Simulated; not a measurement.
# Ru/BeO/Ir: conductance for both polarities, part 6 of 6

Wanted: the change of resistance of Ru/BeO/Ir with the barrier's polarity. The lower electrode is Ru hcp(0001), the upper one Ir fcc(111); the barrier is BeO wurtzite(0001) (whole bilayers). In the first transport cell, after relaxation, the nearest pair of electrode and barrier is Ru–O at 2.14 Å, along the normal, at the lower face and Ir–Be at 2.51 Å, along the normal, at the upper one. All share a net of side 2.71 Å, which strains the lower electrode by -0.4 %, the upper one by -1.0 % and the barrier by +0.0 %, against typed lattice constants near PBE's. The first steps treat the bulk electrodes alone.

PBE DFT, plane waves, PAW files (the session's first sound run).

So far, transmission at the Fermi level (a spin, zone mean): step 5 (transmission over a wide range of energy, polarity O face on the lower …) 6.2e-5; step 6 (conductance on a fine mesh, polarity O face on the lower electrode, gap between …) 5.1e-5; step 8 (T(E) of the junction, polarity Be face on the lower electrode, gap between the …) 8.4e-5; step 9 (conductance on a fine mesh, polarity Be face on the lower electrode, gap …) 6.8e-5.

### Step 11. The same cell, other settings

This step: PBE DFT, plane waves, PAW files; ballistic transmission by layer matching between semi-infinite leads; changed: output.transmission.leads = null, output.transmission.kmesh = [14, 14].

System of this step: Ru/BeO/Ir. The cell holds 27 atoms: 11 Ru, 4 O, 4 Be and 8 Ir. Cell: a = 2.710 Å, b = 2.710 Å, c = 62.915 Å, α = 90.0°, β = 90.0°, γ = 120.0°. Regions: left electrode, 11 atoms (11 Ru); barrier, 8 atoms (4 O and 4 Be); right electrode, 8 atoms (8 Ir). Vacuum lies along c.

This run repeats an earlier one, its twin (the spectrum run, 8 atomic planes between the electrodes, O face on the lower electrode), with two settings changed (output.transmission.kmesh, output.transmission.leads; files written aside). It is meant to test whether the mesh across the current is converged and whether the program finds a usable lead, or takes the one named. Where the input is shown as a difference, that is against the step before, not the twin.

input.yaml reads:

```yaml
crystal:
  lattice:
    - [2.71, 0.0, 0.0]
    - [-1.355, 2.3469288443, 0.0]
    - [0.0, 0.0, 62.9146453273]
  atoms:
    - { symbol: Ru, position: [0.33333333, 0.66666667, 0.1112618527] }
    - { symbol: Ru, position: [0.0, 0.0, 0.1454865974] }
    - { symbol: Ru, position: [0.33333333, 0.66666667, 0.1797113422] }
    - { symbol: Ru, position: [0.0, 0.0, 0.2139360869] }
    - { symbol: Ru, position: [0.33333333, 0.66666667, 0.2481608317] }
    - { symbol: Ru, position: [0.0, 0.0, 0.2823855764] }
    - { symbol: Ru, position: [0.33333333, 0.66666667, 0.3166103212] }
    - { symbol: Ru, position: [0.0, 0.0, 0.3508350659] }
    - { symbol: Ru, position: [0.33333333, 0.66666667, 0.3850598107] }
    - { symbol: Ru, position: [0.0, 0.0, 0.4192845554] }
    - { symbol: Ru, position: [0.33333333, 0.66666667, 0.4520517275] }
    - { symbol: O, position: [0.33333333, 0.66666667, 0.486059437] }
    - { symbol: Be, position: [0.66666667, 0.33333333, 0.4938066884] }
    - { symbol: O, position: [0.66666667, 0.33333333, 0.5206606652] }
    - { symbol: Be, position: [0.33333333, 0.66666667, 0.5289631212] }
    - { symbol: O, position: [0.33333333, 0.66666667, 0.5556666476] }
    - { symbol: Be, position: [0.66666667, 0.33333333, 0.5639679121] }
    - { symbol: O, position: [0.66666667, 0.33333333, 0.5907355215] }
    - { symbol: Be, position: [0.33333333, 0.66666667, 0.5990344077] }
    - { symbol: Ir, position: [0.33333333, 0.66666667, 0.6389116611] }
    - { symbol: Ir, position: [0.66666667, 0.33333333, 0.6743946411] }
    - { symbol: Ir, position: [0.0, 0.0, 0.7101185588] }
    - { symbol: Ir, position: [0.33333333, 0.66666667, 0.7458424765] }
    - { symbol: Ir, position: [0.66666667, 0.33333333, 0.7815663942] }
    - { symbol: Ir, position: [0.0, 0.0, 0.8172903119] }
    - { symbol: Ir, position: [0.33333333, 0.66666667, 0.8530142296] }
    - { symbol: Ir, position: [0.66666667, 0.33333333, 0.8887381473] }
kpoints:
  mp_grid: { grid: [12, 12, 1] }
scf:
  occupations: { method: fermi_dirac, width: 0.1 }
  max_iter: 150
hamiltonian:
  xc: pbe
output:
  transmission: { kmesh: [14, 14], e_range: [-3, 3], de: 0.1 }
  dos: { projected: true, e_range: [-6, 5], de: 0.05 }
  write_potential: true
  write_density: true
  volumetric_format: npy
```

Launch:

```console
$ dft run input.yaml --threads 4 --pin off --max-ram 12288MiB --backend cpu --events-out ev --progress --plain --runs-dir out
```

Numbers of over 12 decimals in the logs are rounded to 6 here.

Log:

```text
[...]
Crystal: 27 atoms, lattice volume = 400.148 Å³
Basis set: ecut = 420 eV, 7909 PW (Γ)
Bands: 207, of which v1, the nominal top of the filled ones, is band 172 counted from 1 (171 counted from 0)
Symmetry: 6 space group operations
[...]
k-points: 19 of 144 (time reversal used)
[...]
SCF iter   1: F=—  HF=-162798.175107 eV  |F-HF|=—  |Δ(HF+E_count)|=         —  Δρ=2.91e-2  dr2=4.58e2  ethr=1.77e-3  ⟨swp⟩=7.2  Hψ=16073  notcnv=0  defer=67
[...]
SCF iter  10: F=-162797.198014 eV  HF=-162797.198014 eV  |F-HF|=1.61e-8  |Δ(HF+E_count)|=   1.22e-8  Δρ=1.60e-6  dr2=2.70e-8  ethr=2.91e-11  ⟨swp⟩=11.1  Hψ=11755  notcnv=0
SCF 1 converged in 10 iterations: F = -162797.198014 eV  dr2 = 2.70e-8
[...]
transmission: 377 of 3768 steps passed
transmission: 754 of 3768 steps passed
[...]
transmission: 3768 of 3768 steps passed
[...]
SCF converged after 10 iterations
Free energy (F): -162797.198014 eV
[...]
Internal energy: -162796.634356 eV  (E = F + TS)
E sigma→0 (E₀):  -162796.916185 eV
Entropy (-TS):   -0.563658 eV (-20.876 meV/atom)
Fermi energy:    16.197322 eV
[...]
--- Band table (eV; the first three rows and the last of 19) ---
  k-point 0: bands = [... 168 lower, 15.0236, 15.1504, 15.1504, 15.1950, 15.1950, 15.1985, 15.4228, 15.4228, ... 31 higher]
  k-point 1: bands = [... 168 lower, 14.8956, 14.9086, 14.9605, 15.0199, 15.1141, 15.1185, 15.2216, 15.2653, ... 31 higher]
  k-point 2: bands = [... 168 lower, 14.6743, 14.7924, 14.8215, 14.9163, 14.9510, 14.9939, 15.1113, 15.1779, ... 31 higher]
  k-point 18: bands = [... 168 lower, 16.4419, 16.4616, 16.5304, 16.7386, 16.7549, 16.7920, 16.7971, 16.9907, ... 31 higher]
--- Transmission ---
  basis      : 55 plane waves across, 107 finite elements along
  points     : 24, standing for a mesh of 14 x 14
[...]
channels       : 1.377551e0 a spin
[...]
slowest decay  : 0.0969 /Å at (0.2143, 0.2143)
[...]
channels       : 1.693878e0 a spin
[...]
junction   : crystal 0 to crystal 1, 18.14 to 47.35 Å
    transmission   : 5.019692e-5 a spin
[...]
junction   : crystal 0 to crystal 0, 18.14 to 76.75 Å
    transmission   : 5.176297e-11 a spin
[...]
junction   : crystal 1 to crystal 0, 49.60 to 76.75 Å
    transmission   : 2.417091e-10 a spin
[...]
junction   : crystal 1 to crystal 1, 49.60 to 110.26 Å
    transmission   : 1.174701e-15 a spin
[...]
```

Elapsed: 3.2 min, on 4 threads of Arm Neoverse V1, shared host; peak memory 2.9 GiB.

Residual by cycle:

cycle, log10 residual and a bar from the least value:
```
        1        2.7 ##############################
        2        1.1 #########################
        3       -1.0 ###################
        4       -1.6 #################
        5       -2.4 ###############
        6       -3.8 ###########
        7       -5.2 #######
        8       -6.0 #####
        9       -6.7 ###
       10       -7.6
```

The run finished with changed settings (output.transmission.leads = null and output.transmission.kmesh = [14, 14]); it serves as a test.

The transmission at the Fermi level, both spins, is 1.0e-4 against 1.2e-4 in the twin: a change of -19 %.

The two runs compared:

```csv
quantity,this run,sound run,difference
"transmission at the Fermi level (a spin, zone mean)",5.020e-5,6.222e-5,-1.2e-5
channels of the lower lead,1.3776,1.4136,-0.0360
channels of the upper lead,1.6939,1.4506,0.243
```

One result that differs is the transmission at the Fermi level (a spin, zone mean), 5.0e-5 against 6.2e-5.

### Step 12. Results

| Item | Value |
| --- | --- |
| conductance, O face on the lower electrode | 6.4e10 S/m² |
| conductance, Be face on the lower electrode | 9.3e10 S/m² |

The two polarities differ in conductance by a factor of 1.4, which is small. The polarity here is that of growth: the two cells are two junctions, and whether a field could switch one into the other isn't tested. The distance between the electrodes differs too: it is 11.76 against 11.92 Å. The program's largest error estimate on these conductances is 109 %, from the leads' potential steps, in the run that gave 6.4e10 S/m², so that value may be off by a large factor, and what is derived from it shares the doubt. In 1 of these 2 runs a lead's potential steps by more than 25 meV, which the program flags as too much. No spin-orbit coupling, phonons, disorder or image charges enter; the interfaces are ordered, one cell wide and lattice-matched by strain. Semilocal gaps are too small, which can bring a band edge of the barrier nearer to the Fermi level than it is.

[Logs are printed without paths, hosts, clocks, repeated set-up lines and the standing remarks that a program may print on its own settings, such as how far it seeks lower states.]

[Hosts, paths, dates, database ids (printed as entryN), source tags and the programs' standing remarks are cut or masked in the printed files.]
